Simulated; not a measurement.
**Simulated STM of Ag(110)-(1x3)-Au, hollow site**

The cell holds 16 atoms: 15 Ag and 1 Au. Cell: a = 12.270 Å, b = 2.892 Å, c = 24.177 Å, α = 90.0°, β = 90.0°, γ = 90.0°. Vacuum lies along c.

- method: plane-wave DFT, r2SCAN, built-in PAW; Tersoff-Hamann images (and 1 further level or step)
- program: unnamed code
- settings of one run: cutoff 500 eV, 6×20×1 k-mesh, Fermi-Dirac occupations, smearing width 0.05 eV, surface Ag(110)-(1x3)-Au, hollow site, biases (-0.2, -0.7, -1.5, 0.2, 0.7, 1.5) V, heights (3, 5) Å, PAW set soft 2
- cost: 4 runs, 21 min in all on 4 threads of AMD EPYC 9R14 (Zen 4), shared host (the runs of this entry)
- notes: The program’s warnings: xc potential rough in thin density. The in-plane cell was held at the value typed in, not relaxed. Spin-orbit coupling is left out, which matters for the bands of elements this heavy.
- work function: 4.43 eV
- filled states, sample bias -0.2 V, setpoint the mean density at 3 Å: corrugation 1.7 Å, highest over Au
- filled states, sample bias -0.2 V, setpoint the mean density at 5 Å: corrugation 1.6 Å, highest over Au
- filled states, sample bias -0.7 V, setpoint the mean density at 3 Å: corrugation 1.5 Å, highest over Au
- filled states, sample bias -0.7 V, setpoint the mean density at 5 Å: corrugation 1.4 Å, highest over Au
- filled states, sample bias -1.5 V, setpoint the mean density at 3 Å: corrugation 1.2 Å, highest over Au
- filled states, sample bias -1.5 V, setpoint the mean density at 5 Å: corrugation 1.1 Å, highest over Au
- empty states, sample bias +0.2 V, setpoint the mean density at 3 Å: corrugation 1.8 Å, highest over Au
- empty states, sample bias +0.2 V, setpoint the mean density at 5 Å: corrugation 1.6 Å, highest over Au
- empty states, sample bias +0.7 V, setpoint the mean density at 3 Å: corrugation 1.8 Å, highest over Au
- empty states, sample bias +0.7 V, setpoint the mean density at 5 Å: corrugation 1.6 Å, highest over Au
- empty states, sample bias +1.5 V, setpoint the mean density at 3 Å: corrugation 1.3 Å, highest over Au
- empty states, sample bias +1.5 V, setpoint the mean density at 5 Å: corrugation 0.89 Å, highest over Au

The bright spots lie over Au in the filled states and over Au in the empty states, with corrugations from 0.89 to 1.8 Å. Between 3 and 5 Å the density falls as exp(−2κz) with κ from 1.07 to 1.25 Å⁻¹, so the current drops by a factor of 8.5 to 12 per ångström.

[Hosts, paths, dates, database ids (printed as entryN), source tags and the programs' standing remarks are cut or masked in the printed files.]
